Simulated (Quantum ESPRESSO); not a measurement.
# NaTlCl2 (invented, CuAu-ordered zincblende type): deformation potentials from strained cells, part 2 of 3

Aim: how do the band edges of NaTlCl2 (invented, CuAu-ordered zincblende type) move and split under small strains? The cell was relaxed beforehand at this level; its volume lies 9.8 % under that of the starting entry.

Quantum ESPRESSO 7.5; DFT LDA, scalar-relativistic, plane waves, GBRV ultrasoft pseudopotentials.

So far. Step 2 (Ground state): At this level the gap is 2.91 eV on the k-mesh of the self-consistent run, which can miss the band edges. Step 3 (Curvature at the band edges): The refined gap is 2.909 eV, within a few meV of the value on the ground-state mesh. Spin–orbit coupling is left out, and with these heavy atoms it can move the edges and change the masses.

## (8) Ground state of the strained cell: along x, +1 %

A stretch along x gives the potentials and stresses for that axis.

The cell differs from the one that the last finished run ended in (a 4.505 → 4.596 Å, b 4.505 → 4.550 Å, c 6.379 → 6.444 Å).

The input, relax.in:

```
&control
   calculation = 'relax'
   prefix = 'x'
   outdir = './tmp'
   pseudo_dir = './pseudo'
   tprnfor = .true.
   tstress = .true.
   forc_conv_thr = 1.5d-04
   etot_conv_thr = 1.0d-06
   nstep = 40
/
&system
   ibrav = 0
   nat = 4
   ntyp = 3
   ecutwfc = 45.0
   ecutrho = 270.0
   occupations = 'fixed'
   nbnd = 20
/
&electrons
   conv_thr = 1.0d-10
   mixing_beta = 0.7
   electron_maxstep = 100
/
&ions
/
ATOMIC_SPECIES
 Na     22.9898  Na.upf
 Tl    204.3800  Tl.upf
 Cl     35.4500  Cl.upf
CELL_PARAMETERS angstrom
     4.595891580    0.000000000    0.000000000
     0.000000000    4.550387703    0.000000000
     0.000000000    0.000000000    6.443850544
ATOMIC_POSITIONS crystal
 Na     0.000000000   0.000000000   0.000000000
 Tl     0.500000000   0.500000000   0.500000000
 Cl     0.000000000   0.500000000   0.205896582
 Cl     0.500000000   0.000000000   0.794103418
K_POINTS automatic
 4 4 4 0 0 0
```

Launch:

```console
$ OMP_NUM_THREADS=1 mpirun -n 4 pw.x -nk 4 -in relax.in > relax.out
```

What it wrote:

```text
[banner, memory and clock lines left out]
Program PWSCF v.7.5

     Message from routine setup:
     using ibrav=0 with symmetry is DISCOURAGED, use correct ibrav instead

     G-vector sticks info

     bravais-lattice index     =            0
     lattice parameter (alat)  =       8.6850  a.u.
     unit-cell volume          =     909.4111 (a.u.)^3
     number of atoms/cell      =            4
     number of atomic types    =            3
     number of electrons       =        36.00
[...]
bfgs converged in   8 scf cycles and   7 bfgs steps
     (criteria: energy <  1.0E-06 Ry, force <  1.5E-04 Ry/Bohr)

     End of BFGS Geometry Optimization

     Final energy             =    -306.9245010840 Ry

     File ./tmp/x.bfgs deleted, as requested
Begin final coordinates

ATOMIC_POSITIONS (crystal)
[...]
Cl               0.0000000000        0.5000000000        0.2072622820
Cl               0.5000000000        0.0000000000        0.7949295392
End final coordinates

     XML data file, charge density, pseudopotentials, collected wavefunctions
[key lines of the parts left out:]
!    total energy              =    -306.92450108 Ry
convergence has been achieved in   5 iterations
```

Run time: 91 s. Hardware: 4 MPI ranks of Intel Xeon Platinum 8375C at 2.90GHz (Ice Lake), shared host; peak memory 0.18 GiB; 6 min of CPU time.

Step by step:

| step | energy less that of the first step (eV) | largest force (eV/Å) |
| --- | --- | --- |
| 1 | 0.0000 | 0.0311 |
| 2 | -0.0001 | 0.0290 |
| 3 | -0.0001 | 0.0265 |
| 4 | -0.0002 | 0.0228 |
| 5 | -0.0003 | 0.0173 |
| 6 | -0.0003 | 0.0089 |
| 7 | -0.0004 | 0.0035 |
| 8 | -0.0004 | 0.0032 |

From the first step to the last the energy fell by 0.000 eV, and the largest move was 0.009 Å (Cl3).

## (9) Strained cell: along x, +1 %

The input, bands.in:

```
&control
  verbosity = 'high'
   calculation = 'bands'
   prefix = 'x'
   outdir = './tmp'
   pseudo_dir = './pseudo'
/
&system
  nbnd = 26
   ibrav = 0
   nat = 4
   ntyp = 3
   ecutwfc = 45.0
   ecutrho = 270.0
   occupations = 'fixed'
/
&electrons
  diago_full_acc = .true.
  diago_thr_init = 1.0d-9
   conv_thr = 1.0d-10
   mixing_beta = 0.7
   electron_maxstep = 100
/
ATOMIC_SPECIES
 Na     22.9898  Na.upf
 Tl    204.3800  Tl.upf
 Cl     35.4500  Cl.upf
CELL_PARAMETERS angstrom
     4.595891580    0.000000000    0.000000000
     0.000000000    4.550387703    0.000000000
     0.000000000    0.000000000    6.443850544
ATOMIC_POSITIONS crystal
 Na     0.000000000   0.000000000  -0.000991761
 Tl     0.500000000   0.500000000   0.498799940
 Cl     0.000000000   0.500000000   0.207262282
 Cl     0.500000000   0.000000000   0.794929539
K_POINTS crystal
 3
   0.000000000  0.000000000  0.500000000 1
   0.500000000  0.500000000  0.000000000 1
   0.500000000  0.500000000  0.500000000 1
```

Launch:

```console
$ OMP_NUM_THREADS=1 mpirun -n 4 pw.x -nk 4 -in bands.in > bands.out
```

What it wrote:

```text
[banner, memory and clock lines left out]
Program PWSCF v.7.5

     Atomic positions and unit cell read from directory:
     ./tmp/x.save/

     Message from routine setup:
     using ibrav=0 with symmetry is DISCOURAGED, use correct ibrav instead

     Message from routine divide_et_impera:
     suboptimal parallelization: some nodes have no k-points

     G-vector sticks info

     bravais-lattice index     =            0
     lattice parameter (alat)  =       8.6850  a.u.
     unit-cell volume          =     909.4111 (a.u.)^3
     number of atoms/cell      =            4
[...]
-48.1681 -20.6978 -20.6761 -20.6753 -12.2180 -12.1355  -8.1706  -8.1582
    -8.1578  -8.1329  -8.1171  -3.2115  -0.7773  -0.5018  -0.4804  -0.4206
    -0.3874   1.0050   4.3920   6.8956   6.9569   7.1249   7.9139   9.0097
    10.0316  11.0862

          k = 0.5000 0.5050 0.0000 (  4628 PWs)   bands (ev):

[...]
9.8963   9.9259

          k = 0.5000 0.5050 0.3566 (  4600 PWs)   bands (ev):

[...]
-8.0948  -8.0782  -8.0760  -3.2244  -1.2244  -1.0886  -0.7800  -0.7799
    -0.6300   1.4761   5.3605   5.4217   7.8706   7.9930   8.2890   8.3150
     9.4433   9.7024

     XML data file, pseudopotentials, collected wavefunctions
```

Wall time 3.6 s (4 MPI ranks); peak memory 0.15 GiB.

From the highest filled level of the list; bands 1 to 18 are filled. Levels at the listed points:

| k1 | k2 | k3 | band 16 (eV) | band 17 (eV) | band 18 (eV) | band 19 (eV) | band 20 (eV) | band 21 (eV) |
| --- | --- | --- | --- | --- | --- | --- | --- | --- |
| 0 | 0 | 0.5 | -1.897 | -1.864 | -0.4712 | 2.916 | 5.419 | 5.481 |
| 0.5 | 0.5 | 0 | -2.167 | -2.012 | -0.4295 | 3.166 | 3.223 | 6.274 |
| 0.5 | 0.5 | 0.5 | -2.256 | -2.106 | 0 | 3.884 | 3.946 | 6.394 |

## (10) Ground state of the strained cell: along x, -1 %

The same strain reversed: the difference of the two runs gives the linear term.

The cell differs from the one that the last finished run ended in (a 4.596 → 4.505 Å).

relax.in: that of step 8 with these lines changed.

```diff
@@ -32,3 +32,3 @@
 CELL_PARAMETERS angstrom
-     4.595891580    0.000000000    0.000000000
+     4.504883826    0.000000000    0.000000000
      0.000000000    4.550387703    0.000000000
```

Launch:

```console
$ OMP_NUM_THREADS=1 mpirun -n 4 pw.x -nk 4 -in relax.in > relax.out
```

What it wrote:

```text
[banner, memory and clock lines left out]
Program PWSCF v.7.5

     Message from routine setup:
     using ibrav=0 with symmetry is DISCOURAGED, use correct ibrav instead

     G-vector sticks info

     bravais-lattice index     =            0
     lattice parameter (alat)  =       8.5130  a.u.
     unit-cell volume          =     891.4029 (a.u.)^3
     number of atoms/cell      =            4
     number of atomic types    =            3
     number of electrons       =        36.00
[...]
bfgs converged in   8 scf cycles and   7 bfgs steps
     (criteria: energy <  1.0E-06 Ry, force <  1.5E-04 Ry/Bohr)

     End of BFGS Geometry Optimization

     Final energy             =    -306.9244713009 Ry

     File ./tmp/x.bfgs deleted, as requested
Begin final coordinates

ATOMIC_POSITIONS (crystal)
[...]
Cl               0.0000000000        0.5000000000        0.2045290332
Cl               0.5000000000        0.0000000000        0.7931810214
End final coordinates

     XML data file, charge density, pseudopotentials, collected wavefunctions
[key lines of the parts left out:]
!    total energy              =    -306.92447130 Ry
convergence has been achieved in   4 iterations
```

It took 85 s on 4 MPI ranks; peak memory 0.17 GiB; 5.7 min of CPU time.

The steps of the relaxation:

| step | energy less that of the first step (eV) | largest force (eV/Å) |
| --- | --- | --- |
| 1 | 0.0000 | 0.0341 |
| 2 | -0.0001 | 0.0314 |
| 3 | -0.0001 | 0.0283 |
| 4 | -0.0002 | 0.0238 |
| 5 | -0.0003 | 0.0172 |
| 6 | -0.0004 | 0.0085 |
| 7 | -0.0004 | 0.0039 |
| 8 | -0.0004 | 0.0036 |

Final coordinates:

```
Na Tl Cl
1.0
     4.50488    0.00000    0.00000
     0.00000    4.55039    0.00000
     0.00000    0.00000    6.44385
Na Tl Cl
1 1 2
Direct
  0.00000 0.00000 0.00107
  0.50000 0.50000 0.50122
  0.00000 0.50000 0.20453
  0.50000 0.00000 0.79318
```

First to last step the energy falls by 0.000 eV; the largest move, 0.009 Å, is that of Cl3.

## (11) Strained cell: along x, -1 %

bands.in: that of step 9 with these lines changed.

```diff
@@ -28,3 +28,3 @@
 CELL_PARAMETERS angstrom
-     4.595891580    0.000000000    0.000000000
+     4.504883826    0.000000000    0.000000000
      0.000000000    4.550387703    0.000000000
@@ -32,6 +32,6 @@
 ATOMIC_POSITIONS crystal
- Na     0.000000000   0.000000000  -0.000991761
- Tl     0.500000000   0.500000000   0.498799940
- Cl     0.000000000   0.500000000   0.207262282
- Cl     0.500000000   0.000000000   0.794929539
+ Na     0.000000000   0.000000000   0.001071961
+ Tl     0.500000000   0.500000000   0.501217984
+ Cl     0.000000000   0.500000000   0.204529033
+ Cl     0.500000000   0.000000000   0.793181021
 K_POINTS crystal
```

Launch:

```console
$ OMP_NUM_THREADS=1 mpirun -n 4 pw.x -nk 4 -in bands.in > bands.out
```

What it wrote:

```text
[banner, memory and clock lines left out]
Program PWSCF v.7.5

     Atomic positions and unit cell read from directory:
     ./tmp/x.save/

     Message from routine setup:
     using ibrav=0 with symmetry is DISCOURAGED, use correct ibrav instead

     Message from routine divide_et_impera:
     suboptimal parallelization: some nodes have no k-points

     G-vector sticks info

     bravais-lattice index     =            0
     lattice parameter (alat)  =       8.5130  a.u.
     unit-cell volume          =     891.4029 (a.u.)^3
     number of atoms/cell      =            4
[...]
-47.9812 -20.5135 -20.4922 -20.4914 -12.1159 -12.0278  -8.0173  -8.0013
    -8.0006  -7.9732  -7.9581  -3.1069  -0.6816  -0.3781  -0.3550  -0.2912
    -0.2559   1.1849   4.5560   7.1050   7.1701   7.2983   8.1306   9.1277
    10.1989  11.3213

          k = 0.5000 0.4950 0.0000 (  4536 PWs)   bands (ev):

[...]
10.0902  10.0953

          k = 0.5000 0.4950 0.3495 (  4512 PWs)   bands (ev):

[...]
-7.9342  -7.9174  -7.9147  -3.0947  -1.1345  -0.9886  -0.6739  -0.6731
    -0.5178   1.6541   5.5016   5.5669   8.0921   8.1638   8.4373   8.4641
     9.6241   9.9861

     XML data file, pseudopotentials, collected wavefunctions
```

Elapsed: 3.4 s, on 4 MPI ranks; peak memory 0.15 GiB.

From the highest filled level of the list; bands 1 to 18 are filled. Levels at the listed points:

| k1 | k2 | k3 | band 16 (eV) | band 17 (eV) | band 18 (eV) | band 19 (eV) | band 20 (eV) | band 21 (eV) |
| --- | --- | --- | --- | --- | --- | --- | --- | --- |
| 0 | 0 | 0.5 | -1.945 | -1.91 | -0.4692 | 2.902 | 5.451 | 5.516 |
| 0.5 | 0.5 | 0 | -2.237 | -2.079 | -0.449 | 3.122 | 3.182 | 6.334 |
| 0.5 | 0.5 | 0.5 | -2.327 | -2.172 | 0 | 3.848 | 3.913 | 6.438 |

## (12) Ground state of the strained cell: along z, +1 %

A stretch along z gives the potentials and stresses for that axis.

The cell differs from the one that the last finished run ended in (a 4.505 → 4.550 Å, c 6.444 → 6.508 Å).

relax.in: that of step 10 with these lines changed.

```diff
@@ -32,5 +32,5 @@
 CELL_PARAMETERS angstrom
-     4.504883826    0.000000000    0.000000000
+     4.550387703    0.000000000    0.000000000
      0.000000000    4.550387703    0.000000000
-     0.000000000    0.000000000    6.443850544
+     0.000000000    0.000000000    6.508289049
 ATOMIC_POSITIONS crystal
```

Launch:

```console
$ OMP_NUM_THREADS=1 mpirun -n 4 pw.x -nk 4 -in relax.in > relax.out
```

What it wrote:

```text
[banner, memory and clock lines left out]
Program PWSCF v.7.5

     Message from routine setup:
     using ibrav=0 with symmetry is DISCOURAGED, use correct ibrav instead

     G-vector sticks info

     bravais-lattice index     =            0
     lattice parameter (alat)  =       8.5990  a.u.
     unit-cell volume          =     909.4111 (a.u.)^3
     number of atoms/cell      =            4
     number of atomic types    =            3
     number of electrons       =        36.00
[...]
bfgs converged in   7 scf cycles and   6 bfgs steps
     (criteria: energy <  1.0E-06 Ry, force <  1.5E-04 Ry/Bohr)

     End of BFGS Geometry Optimization

     Final energy             =    -306.9245208180 Ry

     File ./tmp/x.bfgs deleted, as requested
Begin final coordinates

ATOMIC_POSITIONS (crystal)
[...]
Cl               0.0000000000        0.5000000000        0.2069966919
Cl               0.5000000000        0.0000000000        0.7930033081
End final coordinates

     XML data file, charge density, pseudopotentials, collected wavefunctions
[key lines of the parts left out:]
!    total energy              =    -306.92452082 Ry
convergence has been achieved in   8 iterations
```

Elapsed: 66 s, on 4 MPI ranks; peak memory 0.17 GiB.

## (13) Strained cell: along z, +1 %

bands.in: that of step 11 with these lines changed.

```diff
@@ -28,10 +28,10 @@
 CELL_PARAMETERS angstrom
-     4.504883826    0.000000000    0.000000000
+     4.550387703    0.000000000    0.000000000
      0.000000000    4.550387703    0.000000000
-     0.000000000    0.000000000    6.443850544
+     0.000000000    0.000000000    6.508289049
 ATOMIC_POSITIONS crystal
- Na     0.000000000   0.000000000   0.001071961
- Tl     0.500000000   0.500000000   0.501217984
- Cl     0.000000000   0.500000000   0.204529033
- Cl     0.500000000   0.000000000   0.793181021
+ Na     0.000000000   0.000000000   0.000000000
+ Tl     0.500000000   0.500000000   0.500000000
+ Cl     0.000000000   0.500000000   0.206996692
+ Cl     0.500000000   0.000000000   0.793003308
 K_POINTS crystal
```

Launch:

```console
$ OMP_NUM_THREADS=1 mpirun -n 4 pw.x -nk 4 -in bands.in > bands.out
```

What it wrote:

```text
[banner, memory and clock lines left out]
Program PWSCF v.7.5

     Atomic positions and unit cell read from directory:
     ./tmp/x.save/

     Message from routine setup:
     using ibrav=0 with symmetry is DISCOURAGED, use correct ibrav instead

     Message from routine divide_et_impera:
     suboptimal parallelization: some nodes have no k-points

     G-vector sticks info

     bravais-lattice index     =            0
     lattice parameter (alat)  =       8.5990  a.u.
     unit-cell volume          =     909.4111 (a.u.)^3
     number of atoms/cell      =            4
[...]
-48.1626 -20.6918 -20.6707 -20.6707 -12.2185 -12.1389  -8.1787  -8.1615
    -8.1615  -8.1381  -8.1213  -3.2288  -0.7956  -0.4808  -0.4808  -0.3931
    -0.3931   1.0048   4.3937   6.9451   6.9451   7.1267   7.9325   8.9607
     9.9554  11.1563

          k = 0.5000 0.5000 0.0000 (  4600 PWs)   bands (ev):

[...]
9.8324   9.8324

          k = 0.5000 0.5000 0.3496 (  4600 PWs)   bands (ev):

[...]
-8.0986  -8.0818  -8.0818  -3.2159  -1.2218  -1.0834  -0.7817  -0.7817
    -0.6373   1.4595   5.3582   5.3582   7.8668   8.0166   8.2552   8.2552
     9.4252   9.7089

     XML data file, pseudopotentials, collected wavefunctions
```

Run time: 3.6 s. Hardware: 4 MPI ranks; peak memory 0.15 GiB; 14 s of CPU time.

From the highest filled level of the list; bands 1 to 18 are filled. Levels at the listed points:

| k1 | k2 | k3 | band 16 (eV) | band 17 (eV) | band 18 (eV) | band 19 (eV) | band 20 (eV) | band 21 (eV) |
| --- | --- | --- | --- | --- | --- | --- | --- | --- |
| 0 | 0 | 0.5 | -1.853 | -1.853 | -0.4547 | 2.934 | 5.486 | 5.486 |
| 0.5 | 0.5 | 0 | -2.16 | -2.006 | -0.4252 | 3.206 | 3.206 | 6.313 |
| 0.5 | 0.5 | 0.5 | -2.241 | -2.097 | 0 | 3.899 | 3.899 | 6.407 |

## (14) Ground state of the strained cell: along z, -1 %

The opposite sign, so that central differences cancel the even orders.

The cell differs from the one that the last finished run ended in (c 6.508 → 6.379 Å).

relax.in: that of step 12 with these lines changed.

```diff
@@ -34,3 +34,3 @@
      0.000000000    4.550387703    0.000000000
-     0.000000000    0.000000000    6.508289049
+     0.000000000    0.000000000    6.379412039
 ATOMIC_POSITIONS crystal
```

Launch:

```console
$ OMP_NUM_THREADS=1 mpirun -n 4 pw.x -nk 4 -in relax.in > relax.out
```

What it wrote:

```text
[banner, memory and clock lines left out]
Program PWSCF v.7.5

     Message from routine setup:
     using ibrav=0 with symmetry is DISCOURAGED, use correct ibrav instead

     G-vector sticks info

     bravais-lattice index     =            0
     lattice parameter (alat)  =       8.5990  a.u.
     unit-cell volume          =     891.4029 (a.u.)^3
     number of atoms/cell      =            4
     number of atomic types    =            3
     number of electrons       =        36.00
[...]
bfgs converged in   7 scf cycles and   6 bfgs steps
     (criteria: energy <  1.0E-06 Ry, force <  1.5E-04 Ry/Bohr)

     End of BFGS Geometry Optimization

     Final energy             =    -306.9244748496 Ry

     File ./tmp/x.bfgs deleted, as requested
Begin final coordinates

ATOMIC_POSITIONS (crystal)
[...]
Cl               0.0000000000        0.5000000000        0.2047795533
Cl               0.5000000000        0.0000000000        0.7952204467
End final coordinates

     XML data file, charge density, pseudopotentials, collected wavefunctions
[key lines of the parts left out:]
!    total energy              =    -306.92447485 Ry
convergence has been achieved in   8 iterations
```

The job ended after 65 s (4 MPI ranks; peak memory 0.17 GiB).

[end of part 2 of 3]

[Launcher and loader lines and one remark on files are left out of these logs.]

[Logs are printed without paths, hosts, clocks, repeated set-up lines and the standing remarks that a program may print on its own settings, such as how far it seeks lower states.]

[Hosts, paths, dates, database ids (printed as entryN), source tags and the programs' standing remarks are cut or masked in the printed files.]
